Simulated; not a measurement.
# Simulated STM of Cu(100)-(3x1)-S, hollow site, part 3 of 3

Wanted: filled- and empty-state images of Cu(100)-(3x1)-S, hollow site.

Plane-wave DFT, PBE-D3(BJ), built-in PAW (the session's first sound run).

So far, work function, upper face (eV): step 2 (relaxing the slab) 4.89; step 3 (band densities for the images) 4.94.

## 4. Another functional: hamiltonian.xc = "lda"

This step: plane-wave DFT, LDA, built-in PAW; Tersoff-Hamann images, but for the change named below.

The geometry is kept and the functional is LDA; other changes against the main runs: but for the change named below files and no dispersion term, which doesn't act on the electrons.

Contents of input.yaml:

```yaml
crystal:
  lattice:
    - [7.6579664403, 0.0, 0.0]
    - [0.0, 2.5526554801, 0.0]
    - [0.0, 0.0, 24.0223428384]
  atoms:
    - { symbol: Cu, position: [0.1666666667, 0.5, 0.3538372613] }
    - { symbol: Cu, position: [0.5000000017, 0.5, 0.3538372613] }
    - { symbol: Cu, position: [0.8333333317, 0.5, 0.3538372613] }
    - { symbol: Cu, position: [1.7e-09, 0.0, 0.4289756444] }
    - { symbol: Cu, position: [0.3333333317, 0.0, 0.4289756444] }
    - { symbol: Cu, position: [0.6666666667, 0.0, 0.4289756444] }
    - { symbol: Cu, position: [0.1666666667, 0.5, 0.5023134864] }
    - { symbol: Cu, position: [0.4964895829, 0.5, 0.503209215] }
    - { symbol: Cu, position: [0.8368437505, 0.5, 0.503209215] }
    - { symbol: Cu, position: [-0.0088910465, 0.0, 0.5794286215] }
    - { symbol: Cu, position: [0.3422243798, 0.0, 0.5794286215] }
    - { symbol: Cu, position: [0.6666666667, 0.0, 0.5736992274] }
    - { symbol: S, position: [0.1666666667, 0.5, 0.6401273228] }
kpoints:
  mp_grid: { grid: [8, 24, 1] }
hamiltonian:
  xc: lda
scf:
  occupations: { method: fermi_dirac, width: 0.05 }
  convergence: { dr2_threshold: 1.0e-09 }
  n_extra_bands: 26
efield:
  axis: 3
  dipole_correction: true
  ramp_position: 0.97
  ramp_width: 0.06
output:
  band_densities: [{ e_range: [-0.4, 0] }, { e_range: [0, 0.4] }]
  write_potential: true
  write_density: true
  volumetric_format: npy
```

The run is started by

```
dft run input.yaml --threads 8 --pin off --max-ram 12288MiB --backend cpu --events-out ev --progress --plain --runs-dir out
```

Numbers of over 12 decimals in the logs are rounded to 6 here.

The log of the run:

```text
[...]
Crystal: 13 atoms, lattice volume = 469.592 Å³
Basis set: ecut = 420 eV, 9233 PW (Γ)
Bands: 143, of which v1, the nominal top of the filled ones, is band 117 counted from 1 (116 counted from 0)
Symmetry: 4 space group operations
[...]
k-points: 65 of 192
[...]
SCF iter   1: F=—  HF=-79534.235900 eV  |F-HF|=—  |Δ(HF+E_count)|=         —  Δρ=1.23e-2  dr2=3.76e-1  ethr=1.77e-3  p=-0.022 e·Å  D=-8.62e-3 V/Å  ΔV_dip=0.21 eV  dr2_dipole=3.79e-3  V_vac-E_F(+/−)=5.02/4.82 eV  ⟨swp⟩=8.2  Hψ=42362  notcnv=0  defer=722
[...]
SCF iter  13: F=-79534.154580 eV  HF=-79534.154580 eV  |F-HF|=1.12e-9  |Δ(HF+E_count)|=   1.43e-8  Δρ=3.86e-7  dr2=8.96e-10  ethr=1.00e-12  p=-0.033 e·Å  D=-1.28e-2 V/Å  ΔV_dip=0.31 eV  dr2_dipole=2.44e-14  V_vac-E_F(+/−)=5.23/4.93 eV  ⟨swp⟩=15.8  Hψ=49614  notcnv=0
SCF 1 converged in 13 iterations: F = -79534.154580 eV  dr2 = 8.96e-10
[...]
SCF converged after 13 iterations
Free energy (F): -79534.154580 eV
[...]
Internal energy: -79534.120391 eV  (E = F + TS)
E sigma→0 (E₀):  -79534.137485 eV
Entropy (-TS):   -0.034189 eV (-2.630 meV/atom)
Fermi energy:    1.894180 eV
Dipole field:    D = -0.012850 V/Å  (p = -0.033347 e·Å, saw-weighted, corrected)
Work function:   Φ+ = 5.2347 eV   Φ− = 4.9261 eV
[...]
--- Band table (eV; the first three rows and the last of 65) ---
  k-point 0: bands = [... 113 lower, 0.3804, 0.4378, 0.4388, 0.4512, 0.7226, 1.4570, 1.8896, 2.7398, ... 22 higher]
  k-point 1: bands = [... 113 lower, 0.3877, 0.4156, 0.4316, 0.4650, 0.8002, 1.5311, 1.9556, 2.8189, ... 22 higher]
  k-point 2: bands = [... 113 lower, 0.3816, 0.3995, 0.4441, 0.5499, 0.9883, 1.7292, 2.1387, 3.0334, ... 22 higher]
  k-point 64: bands = [... 113 lower, 2.0820, 2.1913, 2.2245, 2.8937, 2.9078, 3.2748, 4.2416, 4.5362, ... 22 higher]
--- Band densities, each state counted as filled ---
  window                                       electrons  max residual (eV)  cut levels
  e_range: [-0.4, 0]                            1.822917             3.4e-6           0
  e_range: [0, 0.4]                             1.510417             1.1e-5           0
```

It took 1.9 min on 8 threads of Arm Neoverse V2, shared host; peak memory 5.8 GiB; 15 min of CPU time.

Numbers from this step:

| Property | Result |
| --- | --- |
| energy at zero smearing | -79534.1375 eV |
| work function, upper face | 5.235 eV |
| work function, lower face | 4.926 eV |
| dipole along the normal | -0.03335 e·Å |
| decay constant at -0.4 V | 1.345 Å⁻¹ |
| decay constant at +0.4 V | 1.297 Å⁻¹ |
| step between the vacuum levels | 0.3087 eV |

Tip height over the top atom over a1 and a2. Constant current at the density 4.616e-05 e/Å^3, sample bias -0.4 V.

Ten even steps from '0' (1.67 Å) to '9' (2.93 Å):
```
678999987653100000000000135
678999987653100000000000135
688999988653100000000000135
788999988753100000000000135
789999998753100000000000135
789999998753100000000000135
789999998753100000000000135
789999998754100000000000145
789999998754100000000000145
789999998754100000000000145
789999998753100000000000135
789999998753100000000000135
789999998753100000000000135
788999988753100000000000135
688999988653100000000000135
678999987653100000000000135
678999987653100000000000135
678999987653100000000000135
```
Columns: a1 from 0 to 0.963; rows upwards: a2 from 0 to 0.944.

Tip height over the top atom over a1 and a2. Constant current at the density 3.656e-05 e/Å^3, sample bias +0.4 V.

Ten even steps from '0' (1.95 Å) to '9' (2.92 Å):
```
568899886531000000000000013
578899887531000000000000013
578899887532000000000000023
578999987542000000000000024
678999987642000000000000024
678999987642100000000000124
678999987642100000000000124
678999987642100000000000124
679999997642100000000000124
678999987642100000000000124
678999987642100000000000124
678999987642100000000000124
678999987642000000000000024
578999987542000000000000024
578899887532000000000000023
578899887531000000000000013
568899886531000000000000013
567899876531000000000000013
```
Columns: a1 from 0 to 0.963; rows upwards: a2 from 0 to 0.944.

The work function comes to 5.23 eV, +0.29 eV from the first level.

## 5. Another functional: hamiltonian.xc = "r2scan"

This step: plane-wave DFT, r2SCAN, built-in PAW; Tersoff-Hamann images, but for the change named below.

The geometry is kept and the functional is r2SCAN; other changes against the main runs: but for the change named below files, cutoff 420 → 500 and no dispersion term, which doesn't act on the electrons.

Edit input.yaml of step 4 so:

```diff
@@ -22,3 +22,3 @@
 hamiltonian:
-  xc: lda
+  xc: r2scan
 scf:
```

The log of the run:

```text
[...]
Crystal: 13 atoms, lattice volume = 469.592 Å³
Basis set: ecut = 500 eV, 11969 PW (Γ), exchange–correlation on 240×80×720 points (64 copies of the dense FFT grid, shifted against one another)
Bands: 143, of which v1, the nominal top of the filled ones, is band 117 counted from 1 (116 counted from 0)
Symmetry: 4 space group operations
[...]
k-points: 65 of 192
[...]
SCF iter   1: F=—  HF=-80477.674396 eV  |F-HF|=—  |Δ(HF+E_count)|=         —  Δρ=2.45e-2  dr2=1.63e0  dr2_τ=1.67e-2  ethr=1.77e-3  p=-0.022 e·Å  D=-8.62e-3 V/Å  ΔV_dip=0.21 eV  dr2_dipole=7.04e-3  V_vac-E_F(+/−)=5.01/4.80 eV  ⟨swp⟩=7.9  Hψ=40952  notcnv=0  defer=747
[...]
SCF iter  19: F=-80477.445845 eV  HF=-80477.445845 eV  |F-HF|=7.71e-10  |Δ(HF+E_count)|=    0.00e0  Δρ=1.90e-7  dr2=3.18e-10  dr2_τ=7.62e-13  ethr=1.00e-12  p=-0.050 e·Å  D=-1.94e-2 V/Å  ΔV_dip=0.47 eV  dr2_dipole=5.07e-12  V_vac-E_F(+/−)=5.03/4.57 eV  ⟨swp⟩=4.9  Hψ=26904  notcnv=0
SCF 1 converged in 19 iterations: F = -80477.445845 eV  dr2 = 3.18e-10
[...]
SCF converged after 19 iterations
an eigenvalue changed by more than its tolerance at an iteration that met the thresholds in force, so the SCF went on 2 times, its first undamped step at iteration 16: the last check found none over its tolerance
Free energy (F): -80477.445845 eV
[...]
Internal energy: -80477.413574 eV  (E = F + TS)
E sigma→0 (E₀):  -80477.429709 eV
Entropy (-TS):   -0.032271 eV (-2.482 meV/atom)
Fermi energy:    2.159736 eV
Dipole field:    D = -0.019448 V/Å  (p = -0.050470 e·Å, saw-weighted, corrected)
Work function:   Φ+ = 5.0331 eV   Φ− = 4.5659 eV
[...]
--- Band table (eV; the first three rows and the last of 65) ---
  k-point 0: bands = [... 113 lower, 0.5632, 0.6221, 0.6247, 0.6291, 0.9336, 1.7439, 2.1432, 3.0609, ... 22 higher]
  k-point 1: bands = [... 113 lower, 0.5720, 0.6014, 0.6072, 0.6497, 1.0146, 1.8191, 2.2123, 3.1420, ... 22 higher]
  k-point 2: bands = [... 113 lower, 0.5594, 0.5870, 0.6267, 0.7414, 1.2107, 2.0216, 2.4042, 3.3637, ... 22 higher]
  k-point 64: bands = [... 113 lower, 2.3571, 2.4682, 2.5034, 3.1672, 3.1835, 3.5748, 4.6505, 4.9422, ... 22 higher]
--- Band densities, each state counted as filled ---
  window                                       electrons  max residual (eV)  cut levels
  e_range: [-0.4, 0]                            1.739583             2.3e-6           0
  e_range: [0, 0.4]                             1.447917             5.7e-6           0
```

The job ended after 4.6 min (8 threads; peak memory 7.8 GiB).

This step gave:

```
energy at zero smearing        : -80477.4297 eV
work function, upper face      : 5.033 eV
work function, lower face      : 4.566 eV
dipole along the normal        : -0.05047 e·Å
decay constant at +0.4 V       : 1.290 Å⁻¹
step between the vacuum levels : 0.4672 eV
```

Tip height over the top atom over a1 and a2. Constant current at the density 3.606e-05 e/Å^3, sample bias -0.4 V.

Ten even steps from '_' (1.76 Å) to '@' (2.93 Å):
```
**##%%%%@@@@@@%%%%##**==--..____________..____________..--==
**##%%%%@@@@@@%%%%##**++--..____________..____________..--++
**##%%@@@@@@@@@@%%##**++--..____________..____________..--++
**##%%@@@@@@@@@@%%##**++--..__________________________..--++
**##%%@@@@@@@@@@%%##**++--..__________________________..--++
**##%%@@@@@@@@@@%%##**++--..__________________________..--++
**%%%%@@@@@@@@@@%%%%**++--..__________________________..--++
##%%%%@@@@@@@@@@%%%%##++--::__________________________::--++
##%%%%@@@@@@@@@@%%%%##++--::__________________________::--++
##%%%%@@@@@@@@@@%%%%##++--::__________________________::--++
##%%%%@@@@@@@@@@%%%%##++--::__________________________::--++
##%%%%@@@@@@@@@@%%%%##++--::__________________________::--++
**%%%%@@@@@@@@@@%%%%**++--..__________________________..--++
**##%%@@@@@@@@@@%%##**++--..__________________________..--++
**##%%@@@@@@@@@@%%##**++--..__________________________..--++
**##%%@@@@@@@@@@%%##**++--..__________________________..--++
**##%%@@@@@@@@@@%%##**++--..____________..____________..--++
**##%%%%@@@@@@%%%%##**++--..____________..____________..--++
**##%%%%@@@@@@%%%%##**==--..____________..____________..--==
**##%%%%@@@@@@%%%%##**==--..____________..____________..--==
```
Columns: a1 from 0 to 0.967; rows upwards: a2 from 0 to 0.95.

Tip height over the top atom over a1 and a2. Constant current at the density 3.074e-05 e/Å^3, sample bias +0.4 V.

Ten even steps from '0' (1.99 Å) to '9' (2.92 Å):
```
567889887653100000000000000013
567899987653100000000000000013
567899987653200000000000000023
578899988753200000000000000023
578999998754200000000000000024
578999998754200000000000000024
678999998764210000000000000124
678999998764210000000000000124
678999998764210000000000000124
678999998764210000000000000124
678999998764210000000000000124
678999998764210000000000000124
678999998764210000000000000124
578999998754200000000000000024
578999998754200000000000000024
578899988753200000000000000023
567899987653200000000000000023
567899987653100000000000000013
567889887653100000000000000013
567889887653100000000000000013
```
Columns: a1 from 0 to 0.967; rows upwards: a2 from 0 to 0.95.

The work function comes to 5.03 eV, +0.09 eV from the first level.

## 6. A changed input

This step: plane-wave DFT, PBE-D3(BJ), built-in PAW; Tersoff-Hamann images.

A run with a changed input: it repeats the earlier run that gave the images with kpoints.mp_grid.grid from [8, 24, 1] to [2, 6, 1]; its output block differs too.

Edit input.yaml of step 5 so:

```diff
@@ -20,5 +20,6 @@
 kpoints:
-  mp_grid: { grid: [8, 24, 1] }
+  mp_grid: { grid: [2, 6, 1] }
 hamiltonian:
-  xc: r2scan
+  xc: pbe
+  dispersion: d3bj
 scf:
```

The log of the run:

```text
[...]
Crystal: 13 atoms, lattice volume = 469.592 Å³
Basis set: ecut = 420 eV, 9233 PW (Γ)
Bands: 143, of which v1, the nominal top of the filled ones, is band 117 counted from 1 (116 counted from 0)
Symmetry: 4 space group operations
[...]
k-points: 8 of 12
[...]
SCF iter   1: F=—  HF=-80406.606219 eV  |F-HF|=—  |Δ(HF+E_count)|=         —  Δρ=4.01e-3  dr2=3.78e-1  ethr=1.77e-3  p=-0.022 e·Å  D=-8.62e-3 V/Å  ΔV_dip=0.21 eV  dr2_dipole=1.09e-1  V_vac-E_F(+/−)=4.55/4.34 eV  ⟨swp⟩=7.9  Hψ=5055  notcnv=0  defer=94
[...]
SCF iter  17: F=-80406.587045 eV  HF=-80406.587045 eV  |F-HF|=4.06e-9  |Δ(HF+E_count)|=   4.26e-9  Δρ=2.24e-7  dr2=2.01e-10  ethr=1.00e-12  p=-0.020 e·Å  D=-7.71e-3 V/Å  ΔV_dip=0.19 eV  dr2_dipole=1.04e-13  V_vac-E_F(+/−)=4.73/4.55 eV  ⟨swp⟩=17.1  Hψ=5145  notcnv=0
SCF 1 converged in 17 iterations: F = -80406.587045 eV  dr2 = 2.01e-10
[...]
SCF converged after 17 iterations
Free energy (F): -80406.587045 eV
[...]
Internal energy: -80406.540800 eV  (E = F + TS)
E sigma→0 (E₀):  -80406.563923 eV
Entropy (-TS):   -0.046244 eV (-3.557 meV/atom)
Fermi energy:    2.368918 eV
Dipole field:    D = -0.007709 V/Å  (p = -0.020006 e·Å, saw-weighted, corrected)
Work function:   Φ+ = 4.7340 eV   Φ− = 4.5488 eV
[...]
--- Band table (eV; the first three rows and the last of 8) ---
  k-point 0: bands = [... 113 lower, 0.7861, 0.8369, 0.8421, 0.8536, 1.0642, 1.8571, 2.2575, 3.1092, ... 22 higher]
  k-point 1: bands = [... 113 lower, 0.7627, 0.8481, 0.9966, 1.3827, 1.8605, 2.4653, 2.7717, 3.1145, ... 22 higher]
  k-point 2: bands = [... 113 lower, 1.0072, 1.4205, 1.4274, 2.2310, 2.8609, 3.3245, 4.4851, 4.9219, ... 22 higher]
  k-point 7: bands = [... 113 lower, 2.4551, 2.5726, 2.6114, 3.2998, 3.3002, 3.6007, 4.6212, 4.8999, ... 22 higher]
--- Band densities, each state counted as filled ---
  window                                       electrons  max residual (eV)  cut levels
  e_range: [-0.4, 0]                            1.166667             2.4e-6           0
  e_range: [0, 0.4]                             2.166667             1.9e-5           0
```

Wall time 14 s (8 threads); peak memory 2.2 GiB; 94 s of CPU time.

```tsv
quantity	this run	earlier run	difference
work function, upper face (eV)	4.734	4.942	-0.21
work function, lower face (eV)	4.549	4.567	-0.018
dipole along the normal (e·Å)	-0.02001	-0.04057	0.021
decay constant at -0.4 V (Å⁻¹)	1.367	1.307	0.061
corrugation at -0.4 V, setpoint from 2.5 Å (Å)	0.7823	1.238	-0.46
decay constant at +0.4 V (Å⁻¹)	1.183	1.261	-0.078
```

What moves beyond 0.01 in its unit (for the dipole 0.5 % and 5e-5 e·Å, for corrugations under 0.1 Å a tenth of their size): dipole along the normal (+0.0206 e·Å), corrugation at -0.4 V, setpoint from 2.5 Å (-0.456 Å), work function, upper face (-0.208 eV), decay constant at +0.4 V (-0.0783 Å⁻¹) and decay constant at -0.4 V (+0.0606 Å⁻¹), among others.

The change shows in the results, which are not taken further.

## 7. A changed input

An input spoilt on purpose, to show how the run answers: it repeats the earlier run that gave the images with efield.amplitude to 1.5, and scf.max_iter set to 80; its output block differs too.

Edit input.yaml of step 6 so:

```diff
@@ -20,3 +20,3 @@
 kpoints:
-  mp_grid: { grid: [2, 6, 1] }
+  mp_grid: { grid: [8, 24, 1] }
 hamiltonian:
@@ -28,2 +28,3 @@
   n_extra_bands: 26
+  max_iter: 80
 efield:
@@ -33,2 +34,3 @@
   ramp_width: 0.06
+  amplitude: 1.5
 output:
```

The log of the run:

```text
[...]
Crystal: 13 atoms, lattice volume = 469.592 Å³
Basis set: ecut = 420 eV, 9233 PW (Γ)
Bands: 143, of which v1, the nominal top of the filled ones, is band 117 counted from 1 (116 counted from 0)
Symmetry: 4 space group operations
[...]
k-points: 65 of 192
[...]
SCF iter   1: F=—  HF=-80418.077134 eV  |F-HF|=—  |Δ(HF+E_count)|=         —  Δρ=1.34e-1  dr2=7.08e1  ethr=3.10e-3  p=1.833 e·Å  D=7.06e-1 V/Å  ΔV_dip=-16.96 eV  dr2_dipole=8.48e0  V_vac-E_F(+/−)=14.43/3.05 eV  ⟨swp⟩=10.7  Hψ=50005  notcnv=0  defer=654
[...]
SCF iter  19: F=-80407.826765 eV  HF=-80407.826765 eV  |F-HF|=6.98e-10  |Δ(HF+E_count)|=  1.60e-10  Δρ=1.86e-7  dr2=1.23e-10  ethr=1.00e-12  p=1.448 e·Å  D=5.58e-1 V/Å  ΔV_dip=-13.40 eV  dr2_dipole=6.24e-12  V_vac-E_F(+/−)=15.19/0.66 eV  ⟨swp⟩=2.3  Hψ=25360  notcnv=0
WARN: efield: at this solve's end the planar-averaged density reaches 1.84e-4 e/Å³ inside the ramp window [0.9284, 0.1699] (bound 1e-5 e/Å³); the window's nearer edge stands 4.42 Å from this solve's nearest atom along the axis. Its free energy, forces, stress, dipole, levels and responses can be off, and this figure does not tell by how much. The cell may have no vacuum along `efield.axis`. A short vacuum, a low `basis.ecutwfc` or `basis.ecutrho_ratio` and negative occupations (`scf.occupations.method`) can put density there. See the manual's quickstart, § The vacuum guard
SCF 1 converged in 19 iterations: F = -80407.826765 eV  dr2 = 1.23e-10
[...]
SCF converged after 19 iterations
Free energy (F): -80407.826765 eV
[...]
Internal energy: -80407.789473 eV  (E = F + TS)
E sigma→0 (E₀):  -80407.808119 eV
Entropy (-TS):   -0.037292 eV (-2.869 meV/atom)
Fermi energy:    1.552453 eV
Dipole field:    D = 0.557821 V/Å  (p = 1.447619 e·Å, saw-weighted, corrected)
Work function:   not extracted (applied field tilts the vacuum); planar V_es + V_field profile in the machine report
[...]
Vacuum region:   at the solve's end the planar-averaged density reaches 1.84e-4 e/Å³ inside the ramp window [0.9284, 0.1699] (bound 1e-5 e/Å³)
[...]
--- Band table (eV; the first three rows and the last of 65) ---
  k-point 0: bands = [... 113 lower, 0.0480, 0.1097, 0.1210, 0.1211, 0.3953, 1.0521, 1.5144, 2.1700, ... 22 higher]
  k-point 1: bands = [... 113 lower, 0.0535, 0.0950, 0.0972, 0.1428, 0.4709, 1.1290, 1.5815, 2.2468, ... 22 higher]
  k-point 2: bands = [... 113 lower, 0.0476, 0.0744, 0.1072, 0.2299, 0.6552, 1.3312, 1.7671, 2.4557, ... 22 higher]
  k-point 64: bands = [... 113 lower, 1.7534, 1.8521, 1.8845, 2.5220, 2.5365, 2.9765, 3.9261, 4.2164, ... 22 higher]
--- Band densities, each state counted as filled ---
  window                                       electrons  max residual (eV)  cut levels
  e_range: [-0.4, 0]                            1.864583             4.1e-6           0
  e_range: [0, 0.4]                             1.531250             1.8e-5           0
```

Wall time 2.7 min (8 threads); peak memory 5.7 GiB.

```tsv
quantity	this run	earlier run	difference
dipole along the normal (e·Å)	1.448	-0.04057	1.5
decay constant at -0.4 V (Å⁻¹)	1.818	1.307	0.51
corrugation at -0.4 V, setpoint from 2.5 Å (Å)	1.206	1.238	-0.033
decay constant at +0.4 V (Å⁻¹)	1.790	1.261	0.53
corrugation at +0.4 V, setpoint from 2.5 Å (Å)	1.021	0.9878	0.033
```

The applied field differs between the two, so the dipoles differ in any case.

Besides the dipole, what moves beyond 0.01 in its unit (for the dipole 0.5 % and 5e-5 e·Å, for corrugations under 0.1 Å a tenth of their size): decay constant at +0.4 V (+0.529 Å⁻¹), decay constant at -0.4 V (+0.511 Å⁻¹), corrugation at +0.4 V, setpoint from 2.5 Å (+0.0327 Å) and corrugation at -0.4 V, setpoint from 2.5 Å (-0.0326 Å).

In so strong a field the program warns of density in the ramp of the sawtooth; these numbers are not the system's.

## 8. Summary of results

* work function: 4.94 eV
* filled states, sample bias -0.05 V, setpoint the mean density at 2.5 Å: corrugation 0.95 Å, highest over S
* filled states, sample bias -0.05 V, setpoint the mean density at 4 Å: corrugation 0.62 Å, highest over S
* filled states, sample bias -0.4 V, setpoint the mean density at 2.5 Å: corrugation 1.2 Å, highest over S
* filled states, sample bias -0.4 V, setpoint the mean density at 4 Å: corrugation 0.98 Å, highest over S
* filled states, sample bias -1.2 V, setpoint the mean density at 2.5 Å: corrugation 1.4 Å, highest over S
* filled states, sample bias -1.2 V, setpoint the mean density at 4 Å: corrugation 1.2 Å, highest over S
* empty states, sample bias +0.05 V, setpoint the mean density at 2.5 Å: corrugation 1.1 Å, highest over S
* empty states, sample bias +0.05 V, setpoint the mean density at 4 Å: corrugation 0.97 Å, highest over S
* empty states, sample bias +0.4 V, setpoint the mean density at 2.5 Å: corrugation 0.99 Å, highest over S
* empty states, sample bias +0.4 V, setpoint the mean density at 4 Å: corrugation 0.75 Å, highest over S
* empty states, sample bias +1.2 V, setpoint the mean density at 2.5 Å: corrugation 1.1 Å, highest over S
* empty states, sample bias +1.2 V, setpoint the mean density at 4 Å: corrugation 0.85 Å, highest over S

In words: The bright spots lie over S in the filled states and over S in the empty states, with corrugations from 0.62 to 1.4 Å. Between 3 and 5 Å the density falls as exp(−2κz) with κ from 1.19 to 1.35 Å⁻¹, so the current drops by a factor of 11 to 15 per ångström. Windows of 0.1 eV or less hold few states of the mesh, so their images are sensitive to sampling. The Tersoff-Hamann model takes an s-wave tip and leaves out forces between tip and sample. Images nearer than 3 Å are at the edge of what it can describe. The in-plane cell was held at the value typed in, not relaxed.

[Logs are printed without paths, hosts, clocks, repeated set-up lines and the standing remarks that a program may print on its own settings, such as how far it seeks lower states.]

[Hosts, paths, dates, database ids (printed as entryN), source tags and the programs' standing remarks are cut or masked in the printed files.]
